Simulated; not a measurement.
**LiF (001) on Al(100): work function and capacitance**

How does LiF (001) on Al(100) act as a gate dielectric or work-function layer?

Main program and level: unnamed code; plane-wave DFT, PBEsol, built-in PAW.

## (1) Set-up

The cell holds 4 atoms: 4 Al. Its edges and angles: a = 2.850 Å, b = 2.850 Å, c = 24.099 Å, α = 90.0°, β = 90.0°, γ = 90.0°. Vacuum lies along c.

## (2) The bare metal

The metal alone, strained to the film's lattice, gives the work function from which the change is counted. The dipole correction removes the false field that a one-sided slab makes across the periodic vacuum, so each face gets a flat vacuum level of its own.

input.yaml reads:

```yaml
crystal:
  lattice:
    - [2.84964033, 0.0, 0.0]
    - [0.0, 2.84964033, 0.0]
    - [0.0, 0.0, 24.0991071575]
  atoms:
    - { symbol: Al, position: [0.5, 0.5, 0.373457819] }
    - { symbol: Al, position: [0.0, 0.0, 0.457819273] }
    - { symbol: Al, position: [0.5, 0.5, 0.542180727] }
    - { symbol: Al, position: [0.0, 0.0, 0.626542181] }
kpoints:
  mp_grid: { grid: [12, 12, 1] }
hamiltonian:
  xc: pbesol
scf:
  occupations: { method: fermi_dirac, width: 0.1 }
  convergence: { dr2_threshold: 1.0e-09 }
efield:
  axis: 3
  dipole_correction: true
  ramp_position: 0.97
  ramp_width: 0.06
relax:
  f_tol: 0.005
  max_steps: 90
  constraints: [{ sites: [0, 1] }]
output:
  write_potential: true
  write_density: true
  volumetric_format: npy
```

Launch:

```
> dft run input.yaml --threads 4 --pin off --max-ram 6144MiB --backend cpu --events-out ev --progress --plain --runs-dir out
```

Numbers of over 12 decimals in the logs are rounded to 6 here.

The program printed:

```text
Engine: dft, aarch64-unknown-linux-gnu
Pseudopotentials: kind: paw
Pseudopotential: Al, paw, valence charge 3, recommended cutoff 420 eV (normal), Al.paw
Functional definition: PBEsol
  exchange = pbesol_x
  correlation = pbesol_c
Crystal: 4 atoms, lattice volume = 195.696 Å³
Basis set: ecut = 420 eV, 3853 PW (Γ), exchange–correlation on 40×40×324 points (8 copies of the dense FFT grid, shifted against one another)
Bands: 10, of which v1, the nominal top of the filled ones, is band 6 counted from 1 (5 counted from 0)
Symmetry: 8 space group operations
k-points: 28 of 144
Non-local potential: Al, projectors of the file, l = 0: 2, l = 1: 2, l = 2: 1
PAW form: soft (Blöchl's): semilocal exchange-correlation on the pseudo side does not see the compensation charge
PAW frozen core: Al, regenerated for the run's functional, and the local potential with it (the file was generated under x = pbe(κ = 0.804, μ = 0.219515), c = pbe(β = 0.066725))
PAW one-centre angular grid: Al, 110 points (default); XC on 64 Gauss nodes
Initial density: superposition of atomic densities (neutral atoms: chi_scale 0, normalization atom), corrected by the library's trained network
Initial wavefunctions: pseudopotential atomic-orbital guess
Functional: x = pbesol(κ = 0.804, μ = 0.123457), c = pbesol(β = 0.046)
SCF iter   1: F=—  HF=-2097.113092 eV  |F-HF|=—  |Δ(HF+E_count)|=         —  Δρ=1.54e-3  dr2=5.50e-2  ethr=1.77e-3  p=0.000 e·Å  D=4.59e-14 V/Å  ΔV_dip=-0.00 eV  dr2_dipole=6.06e-8  V_vac-E_F(+/−)=4.24/4.24 eV  ⟨swp⟩=7.6  Hψ=2500  notcnv=0
efield: sawtooth ramp at fractional position 0.9700 (set: `efield.ramp_position`, or a place that a band, a saddle search or an elastic batch's reference lends), width 0.0600; the density the first Hamiltonian is built on has a dipole p = 0.000 e·Å; the dipole correction subtracts the counter field D = 4.59e-14 V/Å, which shifts the + side's vacuum level by -0.00 eV against the − side's; the planar-averaged density in the ramp window peaks in size at 6.3e-6 e/Å³
preconditioner: auto → LDOS  [metal: Δε(μ)=0.040 eV  Ē_g=6.267 eV  σ=0.100 eV  W_gap=0.10  n_scr=12 (ndim 8)  ℏωp=9.2 eV  f_vac=0.539  D(μ)=1.88/eV (n_scr^D=10)  β→1.0]
SCF iter   2: F=—  HF=-2097.108453 eV  |F-HF|=—  |Δ(HF+E_count)|=   4.64e-3  Δρ=4.35e-4  dr2=3.85e-4  ethr=4.58e-4  p=0.000 e·Å  D=2.32e-5 V/Å  ΔV_dip=-0.00 eV  dr2_dipole=1.37e-7  V_vac-E_F(+/−)=4.34/4.34 eV  ⟨swp⟩=1.3  Hψ=522  notcnv=0
SCF iter   3: F=—  HF=-2097.108652 eV  |F-HF|=—  |Δ(HF+E_count)|=   2.00e-4  Δρ=9.14e-5  dr2=9.68e-5  ethr=3.21e-6  p=-0.000 e·Å  D=-9.13e-7 V/Å  ΔV_dip=0.00 eV  dr2_dipole=3.09e-8  V_vac-E_F(+/−)=4.35/4.35 eV  ⟨swp⟩=2.5  Hψ=536  notcnv=0
SCF iter   4: F=—  HF=-2097.108677 eV  |F-HF|=—  |Δ(HF+E_count)|=   2.50e-5  Δρ=1.64e-5  dr2=9.63e-7  ethr=8.07e-7  p=0.000 e·Å  D=4.38e-6 V/Å  ΔV_dip=-0.00 eV  dr2_dipole=3.75e-9  V_vac-E_F(+/−)=4.35/4.35 eV  ⟨swp⟩=1.9  Hψ=341  notcnv=0
SCF iter   5: F=—  HF=-2097.108677 eV  |F-HF|=—  |Δ(HF+E_count)|=   6.13e-8  Δρ=3.82e-6  dr2=3.23e-8  ethr=8.02e-9  p=0.000 e·Å  D=1.14e-6 V/Å  ΔV_dip=-0.00 eV  dr2_dipole=3.84e-10  V_vac-E_F(+/−)=4.35/4.35 eV  ⟨swp⟩=2.4  Hψ=501  notcnv=0
SCF iter   6: F=—  HF=-2097.108677 eV  |F-HF|=—  |Δ(HF+E_count)|=   9.56e-8  Δρ=7.08e-7  dr2=2.06e-9  ethr=2.69e-10  p=0.000 e·Å  D=6.96e-7 V/Å  ΔV_dip=-0.00 eV  dr2_dipole=6.89e-11  V_vac-E_F(+/−)=4.35/4.35 eV  ⟨swp⟩=2.3  Hψ=459  notcnv=0
SCF iter   7: F=-2097.108677 eV  HF=-2097.108677 eV  |F-HF|=7.27e-10  |Δ(HF+E_count)|=   4.83e-9  Δρ=1.70e-7  dr2=2.75e-10  ethr=8.33e-12  p=-0.000 e·Å  D=-4.27e-8 V/Å  ΔV_dip=0.00 eV  dr2_dipole=2.74e-11  V_vac-E_F(+/−)=4.35/4.35 eV  ⟨swp⟩=8.3  Hψ=1674  notcnv=0
SCF 1 converged in 7 iterations: F = -2097.108677 eV  dr2 = 2.75e-10
  greatest PAW one-centre occupation: 0.477 electrons in one spin orbital (limit 2), on the Al atom at site 3 (counted from 0), in its partial waves of l = 0
relax step   1: F+E_penalty+E_count = -2097.10867738 eV  Δ(F+E_penalty+E_count) = +0.000e0 eV  max|allowed force component| = 6.782e-2 eV/Å  Δτ_max = 0.0000 Å  (7 SCF iters, accepted)
Initial density: handed on by an earlier stage of this run
Initial wavefunctions: those handed on with the density
iter 1 solved again at ethr=1.42e-4 eV; its pass at ethr=3.10e-3 eV (dr2=1.71e-2 eV) is discarded
SCF iter   1: F=—  HF=-2097.112225 eV  |F-HF|=—  |Δ(HF+E_count)|=         —  Δρ=8.88e-4  dr2=1.75e-2  ethr=1.42e-4  p=-0.000 e·Å  D=-4.36e-8 V/Å  ΔV_dip=0.00 eV  dr2_dipole=1.20e-3  V_vac-E_F(+/−)=4.36/4.36 eV  ⟨swp⟩=1.3  Hψ=1577  notcnv=0
efield: sawtooth ramp at fractional position 0.9700 (set: `efield.ramp_position`, or a place that a band, a saddle search or an elastic batch's reference lends), width 0.0600; the density the first Hamiltonian is built on has a dipole p = -0.000 e·Å; the dipole correction subtracts the counter field D = -4.36e-8 V/Å, which shifts the + side's vacuum level by +0.00 eV against the − side's; the planar-averaged density in the ramp window peaks in size at 1.4e-7 e/Å³
preconditioner: auto → LDOS  [metal: Δε(μ)=0.072 eV  Ē_g=6.278 eV  σ=0.100 eV  W_gap=0.18  n_scr=12 (ndim 8)  ℏωp=9.2 eV  f_vac=0.539  D(μ)=1.83/eV (n_scr^D=8)  β→1.0]
SCF iter   2: F=—  HF=-2097.110336 eV  |F-HF|=—  |Δ(HF+E_count)|=   1.89e-3  Δρ=2.28e-4  dr2=4.24e-4  ethr=1.42e-4  p=-0.000 e·Å  D=-1.76e-5 V/Å  ΔV_dip=0.00 eV  dr2_dipole=9.97e-5  V_vac-E_F(+/−)=4.35/4.35 eV  ⟨swp⟩=2.1  Hψ=368  notcnv=0
SCF iter   3: F=—  HF=-2097.110365 eV  |F-HF|=—  |Δ(HF+E_count)|=   2.92e-5  Δρ=7.08e-5  dr2=6.50e-5  ethr=3.53e-6  p=-0.000 e·Å  D=-1.23e-4 V/Å  ΔV_dip=0.00 eV  dr2_dipole=5.66e-6  V_vac-E_F(+/−)=4.35/4.35 eV  ⟨swp⟩=2.2  Hψ=472  notcnv=0
SCF iter   4: F=—  HF=-2097.110401 eV  |F-HF|=—  |Δ(HF+E_count)|=   3.55e-5  Δρ=1.69e-5  dr2=3.21e-6  ethr=5.42e-7  p=-0.000 e·Å  D=-5.99e-5 V/Å  ΔV_dip=0.00 eV  dr2_dipole=4.01e-7  V_vac-E_F(+/−)=4.35/4.35 eV  ⟨swp⟩=2.2  Hψ=392  notcnv=0
SCF iter   5: F=—  HF=-2097.110401 eV  |F-HF|=—  |Δ(HF+E_count)|=   3.43e-7  Δρ=4.08e-6  dr2=5.38e-8  ethr=2.67e-8  p=-0.000 e·Å  D=-9.45e-5 V/Å  ΔV_dip=0.00 eV  dr2_dipole=8.47e-10  V_vac-E_F(+/−)=4.35/4.35 eV  ⟨swp⟩=2.4  Hψ=445  notcnv=0
SCF iter   6: F=—  HF=-2097.110400 eV  |F-HF|=—  |Δ(HF+E_count)|=   1.44e-6  Δρ=9.97e-7  dr2=3.67e-9  ethr=4.48e-10  p=-0.000 e·Å  D=-1.06e-4 V/Å  ΔV_dip=0.00 eV  dr2_dipole=6.52e-11  V_vac-E_F(+/−)=4.35/4.35 eV  ⟨swp⟩=2.4  Hψ=471  notcnv=0
SCF iter   7: F=-2097.110400 eV  HF=-2097.110400 eV  |F-HF|=2.55e-9  |Δ(HF+E_count)|=   6.12e-9  Δρ=2.61e-7  dr2=3.63e-10  ethr=8.33e-12  p=-0.000 e·Å  D=-1.09e-4 V/Å  ΔV_dip=0.00 eV  dr2_dipole=9.78e-12  V_vac-E_F(+/−)=4.35/4.35 eV  ⟨swp⟩=9.0  Hψ=1746  notcnv=0
SCF 2 converged in 7 iterations: F = -2097.110400 eV  dr2 = 3.63e-10
  greatest PAW one-centre occupation: 0.478 electrons in one spin orbital (limit 2), on the Al atom at site 0 (counted from 0), in its partial waves of l = 0
relax step   2: F+E_penalty+E_count = -2097.11039975 eV  Δ(F+E_penalty+E_count) = -1.722e-3 eV  max|allowed force component| = 1.057e-2 eV/Å  Δτ_max = 0.0484 Å  (7 SCF iters, accepted)
SCF iter   1: F=—  HF=-2097.110401 eV  |F-HF|=—  |Δ(HF+E_count)|=         —  Δρ=8.15e-5  dr2=1.59e-4  ethr=1.10e-5  p=-0.000 e·Å  D=-1.09e-4 V/Å  ΔV_dip=0.00 eV  dr2_dipole=1.65e-5  V_vac-E_F(+/−)=4.35/4.35 eV  ⟨swp⟩=2.1  Hψ=941  notcnv=0
efield: sawtooth ramp at fractional position 0.9700 (set: `efield.ramp_position`, or a place that a band, a saddle search or an elastic batch's reference lends), width 0.0600; the density the first Hamiltonian is built on has a dipole p = -0.000 e·Å; the dipole correction subtracts the counter field D = -1.09e-4 V/Å, which shifts the + side's vacuum level by +0.00 eV against the − side's; the planar-averaged density in the ramp window peaks in size at 3.7e-8 e/Å³
preconditioner: auto → LDOS  [metal: Δε(μ)=0.038 eV  Ē_g=6.267 eV  σ=0.100 eV  W_gap=0.10  n_scr=12 (ndim 8)  ℏωp=9.2 eV  f_vac=0.539  D(μ)=1.89/eV (n_scr^D=10)  β→1.0]
SCF iter   2: F=—  HF=-2097.110385 eV  |F-HF|=—  |Δ(HF+E_count)|=   1.60e-5  Δρ=2.14e-5  dr2=1.97e-6  ethr=1.33e-6  p=-0.000 e·Å  D=-1.11e-4 V/Å  ΔV_dip=0.00 eV  dr2_dipole=3.66e-7  V_vac-E_F(+/−)=4.35/4.35 eV  ⟨swp⟩=1.4  Hψ=540  notcnv=0
SCF iter   3: F=—  HF=-2097.110420 eV  |F-HF|=—  |Δ(HF+E_count)|=   3.53e-5  Δρ=6.84e-6  dr2=3.29e-7  ethr=1.64e-8  p=-0.000 e·Å  D=-1.20e-4 V/Å  ΔV_dip=0.00 eV  dr2_dipole=3.81e-9  V_vac-E_F(+/−)=4.35/4.35 eV  ⟨swp⟩=2.4  Hψ=521  notcnv=0
SCF iter   4: F=—  HF=-2097.110420 eV  |F-HF|=—  |Δ(HF+E_count)|=   4.50e-7  Δρ=1.24e-6  dr2=6.92e-9  ethr=2.74e-9  p=-0.000 e·Å  D=-1.17e-4 V/Å  ΔV_dip=0.00 eV  dr2_dipole=6.61e-14  V_vac-E_F(+/−)=4.35/4.35 eV  ⟨swp⟩=2.3  Hψ=437  notcnv=0
SCF iter   5: F=-2097.110420 eV  HF=-2097.110420 eV  |F-HF|=2.14e-9  |Δ(HF+E_count)|=   1.17e-8  Δρ=3.27e-7  dr2=3.18e-10  ethr=8.33e-12  p=-0.000 e·Å  D=-1.16e-4 V/Å  ΔV_dip=0.00 eV  dr2_dipole=1.44e-11  V_vac-E_F(+/−)=4.35/4.35 eV  ⟨swp⟩=9.1  Hψ=1809  notcnv=0
SCF 3 converged in 5 iterations: F = -2097.110420 eV  dr2 = 3.18e-10
relax step   3: F+E_penalty+E_count = -2097.11041995 eV  Δ(F+E_penalty+E_count) = -2.020e-5 eV  max|allowed force component| = 4.416e-4 eV/Å  Δτ_max = 0.0040 Å  (5 SCF iters, accepted)
NSCF: frozen V_eff on 28 k-points
the search or the solves at the SCF's close seem to have found levels that the self-consistency loop had missed (the run counts 1). By its estimate they hold under 1e-12 electrons; where the run keeps them, the occupations were computed again with them
WARN: The output density's exchange-correlation potential varies sharply where the density is thin. Do not read a vacuum level from v_tot or v_xc, or from such a field of the output density. On a cell that repeats whose density bears no net charge and no dipole along the vacuum's axis use v_es (v_loc + v_h of the components); under efield.dipole_correction with no amplitude use v_es + v_field, which holds any externa [...]
SCF converged after 5 iterations
Free energy (F): -2097.110420 eV
Harris-Foulkes:  -2097.110420 eV  (|F-HF|=2.14e-9)
Internal energy: -2097.051413 eV  (E = F + TS)
E sigma→0 (E₀):  -2097.080917 eV
Entropy (-TS):   -0.059007 eV (-14.752 meV/atom)
Fermi energy:    -0.171748 eV
Dipole field:    D = -0.000110 V/Å  (p = -0.000119 e·Å, saw-weighted, corrected)
Work function:   Φ+ = 4.3514 eV   Φ− = 4.3488 eV
Levels:          The Fermi level and band energies are counted from a zero that moves with the ramp; work functions are not
--- Per-component energies (eV) ---
  E_band       = -51.009461
  E_kinetic    = 86.678583
  E_local      = -2809.226632  (includes V_loc(G=0)·N_el)
  E_nonlocal   = 42.159237
  E_hartree    = 1378.271917
  E_xc         = -154.721338
  E_vxc        = -112.823417  (∫ρ·V_xc dr)
  E_paw        = -1818.676957  (= ΣΔE_a)
  E_vpaw       = -14.340601  (= ΣTr[D̂ρ^β])
  E_aug_tail   = -0.000010  (compensation charges beyond the density's cutoff)
  E_efield     = 0.000000  (sawtooth field / dipole correction)
  E_vefield    = -0.000027  (∫n·V_field dr)
  E_ewald      = 1178.387231
  E_core_change = 0.076556  (= ΣΔE_core)
  E_smearing   = -0.059007  (= −TS)
  E_closure    = -0.000000  (closes the sum)
  Σ components = -2097.110420   (vs F -2097.110420, Δ=0.00e0)
--- Forces (eV/Å), atoms counted from 1 ---
  atom   1  Al     0.00000000     0.00000000     0.01792682
  atom   2  Al     0.00000000     0.00000000    -0.01774507
  atom   3  Al    -0.00000000     0.00000000    -0.00044156
  atom   4  Al    -0.00000000     0.00000000     0.00025673
  max |Σ_I F_I| component: 3.09e-6 eV/Å
--- Band table (eV; the first three rows and the last of 28) ---
  k-point 0: bands = ["-10.8528", "-9.4515", "-7.3230", "-4.4736", "-2.1552", "1.2948", "3.3235", "4.2068", "4.3946", "5.5342"]
  k-point 1: bands = ["-10.7267", "-9.3264", "-7.1992", "-4.3506", "-2.0380", "1.4071", "3.4453", "3.5197", "4.3373", "4.5119"]
  k-point 2: bands = ["-10.3492", "-8.9519", "-6.8287", "-3.9827", "-1.6876", "1.1253", "1.8630", "2.5004", "3.8358", "4.5095"]
  k-point 27: bands = ["-2.6475", "-2.6475", "-1.3498", "-1.3498", "-1.3092", "-1.3025", "0.1460", "0.1525", "0.6289", "0.6289"]
--- Relaxed structure (3 steps of the walk, 3 accepted, 0 SCFs on fresh bases) ---
  F+E_penalty+E_count = -2097.11041995 eV   max|allowed force component| = 4.416e-4 eV/Å
  atoms:
    - { symbol: Al, position: [0.500000, 0.500000, 0.373458] }
    - { symbol: Al, position: [0.0, 0.0, 0.457819] }
    - { symbol: Al, position: [0.500000, 0.500000, 0.540668] }
    - { symbol: Al, position: [0, 0.0, 0.624690] }
```

The job ended after 3.5 s (4 threads of Arm Neoverse V2, shared host; peak memory 0.43 GiB).

Step by step:

| step | energy less that of the first step (eV) | largest force component (eV/Å) |
| --- | --- | --- |
| 1 | 0.0000 | 0.0678 |
| 2 | -0.0017 | 0.0106 |
| 3 | -0.0017 | 0.0004 |

Forces are held to the 8 operations that the run works with; a distortion that breaks them can't arise in this run.

The atoms that moved most (Å):

| atom | dx | dy | dz | length |
| --- | --- | --- | --- | --- |
| Al4 | 0.000 | 0.000 | -0.045 | 0.045 |
| Al3 | 0.000 | 0.000 | -0.036 | 0.036 |

This step gave:

```
energy at zero smearing   : -2097.0809 eV
work function, upper face : 4.351 eV
dipole along the normal   : -1.19e-4 e·Å
```

Running mean over 2.033 and then 2.015 Å of the planar mean; the ramp of the sawtooth is left out. Electron's electrostatic potential energy less the Fermi level against z:

z (Å), electron's electrostatic potential energy less the Fermi level (eV) and a bar from the least value:
```
        3       4.35 ##############################
        4       4.35 ##############################
        5       4.34 ##############################
        6       4.18 #############################
        7       2.89 #########################
        8      -0.48 ##############
        9      -3.60 ####
       10      -4.55 
       11      -4.65 
       12      -4.70 
       13      -4.67 
       14      -4.59 
       15      -3.72 ###
       16      -0.69 #############
       17       2.76 #########################
       18       4.16 #############################
       19       4.34 ##############################
       20       4.35 ##############################
       21       4.35 ##############################
```

The relaxation took 3 steps and lowered the energy by 0.0017 eV; the largest force on the free atoms ends at 4.4e-4 eV/Å.

The work function of the upper face is 4.35 eV.

[end of part 1 of 6]

[Logs are printed without paths, hosts, clocks, repeated set-up lines and the standing remarks that a program may print on its own settings, such as how far it seeks lower states.]

[Hosts, paths, dates, database ids (printed as entryN), source tags and the programs' standing remarks are cut or masked in the printed files.]

[Maps of the electrostatic potential energy from the program leave out the sawtooth potential of an applied field or a dipole correction, so their vacuum need not be flat; planar profiles and work functions include it.]
